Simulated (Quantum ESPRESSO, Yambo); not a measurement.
# A GW chain in Yambo: MoSeS (2H monolayer (Janus)), part 3 of 3

Aim: the G0W0 gap of MoSeS (2H monolayer (Janus)) on PBE with spin-orbit coupling, step by step.

Quantum ESPRESSO 7.5 and Yambo 5.3.0; PBE and many-body steps on it, plane waves. Known limits of the many-body steps: not at the basis limit.

So far. Step 4 (Bands along the symmetry lines): The gap is 1.472 eV, as in the run before at this level. Step 5 (Empty states on the mesh, 9×9×1 mesh, 102 bands): On this mesh the gap is 1.472 eV.

### Step 7. Screening and self-energy, 9×9×1 mesh, 102 bands, screening to 68 eV

Now the one-shot GW correction: screening in the RPA, then the self-energy of the levels asked for.

This step: G0W0 on PBE with spin-orbit coupling, plane waves, norm-conserving pseudopotentials.

Input file gw1.in:

```
HF_and_locXC
gw0
dyson
ppa
em1d
rim_cut
rim_w
RandQpts= 3000000
RandGvec= 100 RL
CUTGeo= "slab z"
RandGvecW= 9 RL
EXXRLvcs= 104 Ry
VXCRLvcs= 416 Ry
Chimod= "HARTREE"
% BndsRnXp
 1 | 102 |
%
NGsBlkXp= 5 Ry
% LongDrXp
 1 | 1 | 0 |
%
% GbndRnge
 1 | 102 |
%
DysSolver= "n"
ExtendOut
PPAPntXp= 27.21138 eV
% QPkrange
 12 | 12 | 41 | 48 |
 1 | 1 | 41 | 48 |
%
```

Run with:

```
$ OMP_NUM_THREADS=4 mpirun -n 2 yambo -F gw1.in -J gw1 -C gw1 > gw1.log
```

Output:

```text
 Yambo, version 5.3.0

 [02] CORE Variables Setup
 =========================

  [... cell, symmetries and grids as in the set-up ...]

  [02.05] Energies & Occupations
  ==============================

  [X] === General ===
  [X] Electronic Temperature                        :  0.000000  0.000000 [eV K]
  [X] Bosonic    Temperature                        :  0.000000  0.000000 [eV K]
  [X] Finite Temperature mode                       : no
  [X] El. density                                   :  0.30025E+24 [cm-3]
  [X] Fermi Level                                   :  1.234250 [eV]

  [X] === Gaps and Widths ===
  [X] Conduction Band Min                           :  1.471802 [eV]
  [X] Valence Band Max                              :  0.000000 [eV]
  [X] Filled Bands                                  :   44
  [X] Empty Bands                                   :   45  102
  [X] Direct Gap                                    :  1.471802 [eV]
  [X] Direct Gap localized at k                     :  12
  [X] Indirect Gap                                  :  1.471802 [eV]
  [X] Indirect Gap between kpts                     :  12  12
  [X] Last valence band width                       :  0.950794 [eV]
  [X] 1st conduction band width                     :  1.188953 [eV]

 [03] Transferred momenta grid and indexing
 ==========================================

 IBZ Q-points                                      :  12
 BZ  Q-points                                      :   81

 K/Q-points units:
 rlu = crystal or reduced units; cc = cartesian coordinates; iku = interal k-units

 Q [ 1]         [rlu]:  0.000000  0.000000  0.000000
 Q [ 2]         [rlu]: -0.37248E-18  0.11111       0.0000
 Q [ 3]         [rlu]: -0.74497E-18  0.22222       0.0000
 Q [ 4]         [rlu]: -0.11175E-17  0.33333       0.0000
 Q [ 5]         [rlu]: -0.14899E-17  0.44444       0.0000
 Q [ 6]         [rlu]:  0.111111  0.111111  0.000000
 Q [ 7]         [rlu]:  0.111111  0.222222  0.000000
 Q [ 8]         [rlu]:  0.111111  0.333333  0.000000
 Q [ 9]         [rlu]:  0.111111  0.444444  0.000000
 Q [10]         [rlu]:  0.222222  0.222222  0.000000
 Q [11]         [rlu]:  0.222222  0.333333  0.000000
 Q [12]         [rlu]:  0.333333  0.333333  0.000000

 [04] Coloumb potential Random Integration (RIM)
 ===============================================

 Performing RIM of v_slab

  [04.01] RIM initialization
  ==========================

  * Diagonal components only detected *

  8 x (sBL volume)        :  0.024773 [a.u.]
  sBZ random points       :  3000000
  Points outside the sBZ  :  24001124
  RL volume               :  0.250822 [a.u.]
  Integrated volume       :  0.250811 [a.u.]

  [04.02] RIM integrals
  =====================

  Gamma point sphere radius             :  0.030800 [a.u.]
  Points outside the sphere             :  2398760
  [Int_sBZ(q=0) 1/q^2]*(Vol_sBZ)^(-1/3) =:  7.357324
                                 should be <:  7.795600

  Summary of Coulomb integrals for non-metallic bands |Q|[au] RIM/Bare

  Q [1] 0.100000E-4 0.943779 * Q [2] 0.131173 0.942365
  Q [6] 0.227199 1.005655 * Q [3] 0.262346 1.011400
  Q [7] 0.347051 1.013540 * Q [4] 0.393519 1.012379
  Q [10] 0.454397 1.010283 * Q [8] 0.472951 1.009718
  Q [5] 0.524692 1.008232 * Q [11] 0.571770 1.007012
  Q [9] 0.601111 1.006407 * Q [12] 0.681596 1.004993
  Non-periodic chartesian directions : none
  Optical renormalization            :  30.23562 [au]
  Polarizability dimension           : length

 [05] Coloumb potential CutOffslab
 =================================

 Cut directionsZ
 Slab Cutoff:Z
 Symmetry test passed : yes

 [06] Dipoles
 ============

  [06.01] Setup: observables and procedures
  =========================================

  [WARNING] [x,Vnl] slows the Dipoles computation. To neglect it rename the ns.kb_pp file

 [07] Dynamic Dielectric Matrix (PPA)
 ====================================

 [WR./gw1//ndb.pp]---------------------------------------------------------------
  Brillouin Zone Q/K grids (IBZ/BZ)                :   12   81   12   81
  RL vectors                                       :  21345 [WF]
  Coulomb cutoff potential                         : slab z
  Electronic Temperature                           :  0.000000 [K]
  Bosonic    Temperature                           :  0.000000 [K]
  PPA    diel. fun.  energies                      : Perdew, Burke & Ernzerhof(X)+Perdew, Burke & Ernzerhof(C)
  wavefunctions                                    : Perdew, Burke & Ernzerhof(X)+Perdew, Burke & Ernzerhof(C)
  Global Gauge                                     : length
  X matrix size                                    :  191
  X band range                                     :    1  102
  X e/h energy range                               : -1.000000 -1.000000 [eV]
  X Time ordering                                  : R
  X Hxc Kernel                                     : HARTREE
  X Drude frequency                                :  0.000000  0.000000
  X poles                                          :  100.0000 [o/o]
  RL vectors in the sum                            :  21345
  [r,Vnl] included                                 : yes
  Field direction                                  :  0.707107E-5  0.707107E-5   0.00000
  BZ energy Double Grid                            : no
  BZ energy DbGd points                            : 0
  BZ Q point size factor                           : -1.000000
  X Optical Averaged directions                    : none

 [08] Local Exchange-Correlation + Non-Local Fock
 ================================================

 [VXC] Plane waves :  141473
 [EXS] Plane waves :  17607

 QP @ state[ 1 ] K range:  1  1
 QP @ state[ 1 ] b range:   41   48
 QP @ state[ 2 ] K range:  12  12
 QP @ state[ 2 ] b range:   41   48

 [xc] Functional : Perdew, Burke & Ernzerhof(X)+Perdew, Burke & Ernzerhof(C)
 [xc] LIBXC used to calculate xc functional
  PP Number of Atomic Species                      :  3
  NLCC RL compoments                               :  141473
  PP Number of Atomic Species                      :  3
  NLCC RL compoments                               :  141473

 [xc] E_xc :  -35.40515 [Ha]
      E_xc :  -70.81029 [Ry]

  Local XC kind (lXC) : Perdew, Burke & Ernzerhof(X)+Perdew, Burke & Ernzerhof(C)
  Non-Local XC kind (nlXC) : Hartree-Fock

  Corrections @ K [1] :  [eV]
 <41|nlXC|41> = -17.97328  0.58049E-19 <41|lXC|41> = -16.62592 -0.14988E-16
 <42|nlXC|42> = -17.97318  0.56472E-17 <42|lXC|42> = -16.62581  0.23637E-16
 <43|nlXC|43> = -16.29305 -0.23347E-17 <43|lXC|43> = -15.26592 -0.94408E-16
 <44|nlXC|44> = -16.29305 -0.63215E-17 <44|lXC|44> = -15.26593  0.56645E-15
 <45|nlXC|45> = -11.56916 -0.43964E-18 <45|lXC|45> = -15.92885  0.44715E-17
 <46|nlXC|46> = -11.56914  0.14033E-18 <46|lXC|46> = -15.92882 -0.10142E-17
 <47|nlXC|47> = -11.24183 -0.16681E-18 <47|lXC|47> = -15.67702  0.17578E-16
 <48|nlXC|48> = -11.24181  0.45835E-18 <48|lXC|48> = -15.67698  0.13795E-16

  Corrections @ K [12] :  [eV]
 <41|nlXC|41> = -17.88689 -0.84767E-17 <41|lXC|41> = -14.95482  0.94408E-16
 <42|nlXC|42> = -17.84519 -0.62713E-17 <42|lXC|42> = -14.92577 -0.94408E-16
 <43|nlXC|43> = -16.95357  0.92093E-17 <43|lXC|43> = -16.43892  0.000000
 <44|nlXC|44> = -16.57004 -0.14559E-16 <44|lXC|44> = -16.28225  0.23602E-16
 <45|nlXC|45> = -13.54661  0.12817E-17 <45|lXC|45> = -17.56217 -0.59005E-16
 <46|nlXC|46> = -13.41802 -0.33053E-17 <46|lXC|46> = -17.53772  0.37763E-15
 <47|nlXC|47> = -10.72199 -0.84721E-20 <47|lXC|47> = -15.51975 -0.33043E-15
 <48|nlXC|48> = -10.76468  0.57010E-18 <48|lXC|48> = -15.57196  0.000000

  [08.01] Hartree-Fock occupations report
  =======================================

  [Hartree-Fock] === General ===
  [Hartree-Fock] Electronic Temperature             :  0.000000  0.000000 [eV K]
  [Hartree-Fock] Bosonic    Temperature             :  0.000000  0.000000 [eV K]
  [Hartree-Fock] Finite Temperature mode            : no
  [Hartree-Fock] El. density                        :  0.30025E+24 [cm-3]
  [Hartree-Fock] Fermi Level                        :  1.234250 [eV]

  [Hartree-Fock] === Gaps and Widths ===
  [Hartree-Fock] Conduction Band Min                :  1.696701 [eV]
  [Hartree-Fock] Valence Band Max                   : -0.143412 [eV]
  [Hartree-Fock] Filled Bands                       :   44
  [Hartree-Fock] Empty Bands                        :   45  102
  [Hartree-Fock] Direct Gap                         :  2.039156 [eV]
  [Hartree-Fock] Direct Gap localized at k          :  11
  [Hartree-Fock] Indirect Gap                       :  1.840113 [eV]
  [Hartree-Fock] Indirect Gap between kpts          :   2   7
  [Hartree-Fock] Last valence band width            :  0.957494 [eV]
  [Hartree-Fock] 1st conduction band width          :  5.323744 [eV]

 [09] Dyson equation: Newton solver
 ==================================

  [09.01] RIM-W interpolation
  ===========================

  [WARNING] RIM-W works only for 2D semiconductors with slab cutoff
  Found compatible q grid: 2D
  q_min[ 1 ]:  0.11111      0.64209E-11   0.0000     [rlu]
   0.111111  0.055556  0.000000 [iku]
  q_min[ 2 ]:  0.37248E-18  0.11111       0.0000     [rlu]
  -0.39452E-11  0.11111       0.0000     [iku]
  G-vectors :   9
  G-vectors loaded:   61
  Number of interpolated frequencies:  2

  Evaluating coefficients q = 0
  Evaluating coefficients q = 0

  [09.02] RIM-W integrals
  =======================

  8 x (sBL volume)        :  0.024773 [a.u.]
  sBZ random points       :  3000000
  Points outside the sBZ  :  24001124
  RL volume               :  0.250822 [a.u.]
  Integrated volume       :  0.250811 [a.u.]

  [09.03] RIM integrals
  =====================

  Comparison between head Wc = W - v averages: < Wc > [au] RIM-W/RIM

   < -Wc [Q = 1] > 0.295330E-1 0.478863E-4 * < -Wc [Q = 2] > 0.005394 0.005282
   < -Wc [Q = 3] > 0.001127 0.001110 * < -Wc [Q = 4] > 0.406903E-3 0.403391E-3
   < -Wc [Q = 5] > 0.189851E-3 0.188791E-3 * < -Wc [Q = 6] > 0.001594 0.001566
   < -Wc [Q = 7] > 0.561922E-3 0.556394E-3 * < -Wc [Q = 8] > 0.251571E-3 0.250107E-3
   < -Wc [Q = 9] > 0.130612E-3 0.130057E-3 * < -Wc [Q = 10] > 0.280293E-3 0.278653E-3
   < -Wc [Q = 11] > 0.150860E-3 0.150277E-3 * < -Wc [Q = 12] > 0.916318E-4 0.913599E-4

  Comparison between head Wc = W - v averages: < Wc > [au] RIM-W/RIM

   < -Wc [G = 1,G`=0] > 0.295330E-1 0.478863E-4 * < -Wc [G = 2,G`=0] >-0.001341 0.000000
   < -Wc [G = 3,G`=0] >-0.001341 0.000000 * < -Wc [G = 4,G`=0] >-0.103809E-4  0.00000
   < -Wc [G = 5,G`=0] >-0.103805E-4  0.00000 * < -Wc [G = 6,G`=0] > 0.106363E-3  0.00000
   < -Wc [G = 7,G`=0] > 0.106363E-3  0.00000 * < -Wc [G = 8,G`=0] >-0.133936E-4  0.00000
   < -Wc [G = 9,G`=0] >-0.133937E-4  0.00000

 [10] G0W0 (W PPA)
 =================

 [  GW  ] Bands range     :    1  102
 [GW/PPA] G damping       :  0.100000 [eV]

 QP @ state[ 1 ] K range:  1  1
 QP @ state[ 1 ] b range:   41   48
 QP @ state[ 2 ] K range:  12  12
 QP @ state[ 2 ] b range:   41   48

  Sc/G bands                                       :    1  102
  Sc/G damping                                     :  0.100000 ev
  Sc bands terminator                              : no
  Sx RL components                                 :  17607

  QP @ state[ 1 ] K range                          :  1  1
  QP @ state[ 1 ] b range                          :   41   48
  QP @ state[ 2 ] K range                          :  12  12
  QP @ state[ 2 ] b range                          :   41   48
  GF energies kind                                 : Perdew, Burke & Ernzerhof(X)+Perdew, Burke & Ernzerhof(C)
  GF WF`s kind                                     : Perdew, Burke & Ernzerhof(X)+Perdew, Burke & Ernzerhof(C)
  Xs energies kind                                 : Perdew, Burke & Ernzerhof(X)+Perdew, Burke & Ernzerhof(C)
  Xs WF`s kind                                     : Perdew, Burke & Ernzerhof(X)+Perdew, Burke & Ernzerhof(C)

 [14] Game Over & Game summary
```

Numbers from this step:

```
G0W0 gap on the points computed              : 2.332 eV
starting gap on the mesh                     : 1.472 eV
k of the valence top                         : 0.3333, 0.3333, 0
k of the conduction bottom                   : 0.3333, 0.3333, 0
least direct G0W0 gap on the computed points : 2.332 eV
Z at the valence top                         : 0.7485
Z at the conduction bottom                   : 0.7432
```

The gap on the mesh goes from 1.47 eV to 2.33 eV, a correction of +0.86 eV.

Limits: finite bands, cutoff and mesh. v1 is the top filled band, c1 the lowest empty one. Levels before and after the correction, in eV, zero at the valence-band top of each column:

```
           conduction bottom  valence top
Kohn-Sham               1.47         0.00
     G0W0               2.33         0.00
```

|  | level | energy (eV) |
| --- | --- | --- |
| Kohn-Sham | (0.333 0.333 0) v4 | -2.182 |
| Kohn-Sham | (0.333 0.333 0) v3 | -2.160 |
| Kohn-Sham | (0.333 0.333 0) v2 | -0.169 |
| Kohn-Sham | (0.333 0.333 0) v1 | 0.000 |
| Kohn-Sham | (0.333 0.333 0) c1 | 1.472 |
| Kohn-Sham | (0.333 0.333 0) c2 | 1.485 |
| Kohn-Sham | (0.333 0.333 0) c3 | 2.754 |
| Kohn-Sham | (0.333 0.333 0) c4 | 2.767 |
| G0W0 | (0.333 0.333 0) v4 | -2.663 |
| G0W0 | (0.333 0.333 0) v3 | -2.642 |
| G0W0 | (0.333 0.333 0) v2 | -0.174 |
| G0W0 | (0.333 0.333 0) v1 | 0.000 |
| G0W0 | (0.333 0.333 0) c1 | 2.332 |
| G0W0 | (0.333 0.333 0) c2 | 2.349 |
| G0W0 | (0.333 0.333 0) c3 | 3.519 |
| G0W0 | (0.333 0.333 0) c4 | 3.542 |

### Step 8. Where the time went

Times are wall times on the hardware named with each run, good to a factor of about two.

```csv
step,time,memory (GiB)
relaxation,3 min,1.4
ground state,2 min,3.6
bands along the symmetry lines,37 s,2.4
empty states on the mesh,46 s,1.9
```

### Step 9. What came out

```json
{
  "PBE gap": "1.47 eV, direct",
  "G0W0 gap on the mesh": "2.33 eV",
  "GW settings": "9×9×1 mesh, 102 bands, screening to 68 eV, Godby-Needs plasmon pole",
  "known limits": "not at the basis limit"
}
```

In words: G0W0 moves the gap on the mesh from 1.47 eV to 2.33 eV (+0.86 eV), with Z of 0.75 and 0.74 at the edges. Only 2 of the mesh's irreducible points were corrected, so a valley elsewhere could overtake. The dearest step here is «screening and self-energy». Against experiment, by G0W0@PBE: the direct gap of 2.33 eV lies +0.58 eV from the measured 1.755 eV (exciton, 77 K, on SiO2/Si, 2021). An exciton line or allowed optical edge lies below the quasiparticle gap by the binding energy; a forbidden edge can push the onset above it. The computed sheet is free-standing; a substrate or cover screens it further and lowers both gap and binding, while the exciton line moves little. The calculation has static nuclei and no excitons; a measured gap holds zero-point and thermal motion, which mostly lowers it. Bands and cutoff are finite, so the gap is not at the basis limit. The miss can reach some tenths of an eV and take either sign; the mesh is an error of its own. In the G0W0 run levels were corrected at 2 k points alone, so a gap called «on the mesh» is the least over those, and an edge elsewhere would be missed.

[Paths, hosts, dates, memory and timing lines, banners, echoed tables and standing remarks are left out of the program output.]

[Logs are printed without paths, hosts, clocks, repeated set-up lines and the standing remarks that a program may print on its own settings, such as how far it seeks lower states.]

[Runs of the session that timed out or met a known fault of the program may be left out.]

[Hosts, paths, dates, database ids (printed as entryN), source tags and the programs' standing remarks are cut or masked in the printed files.]
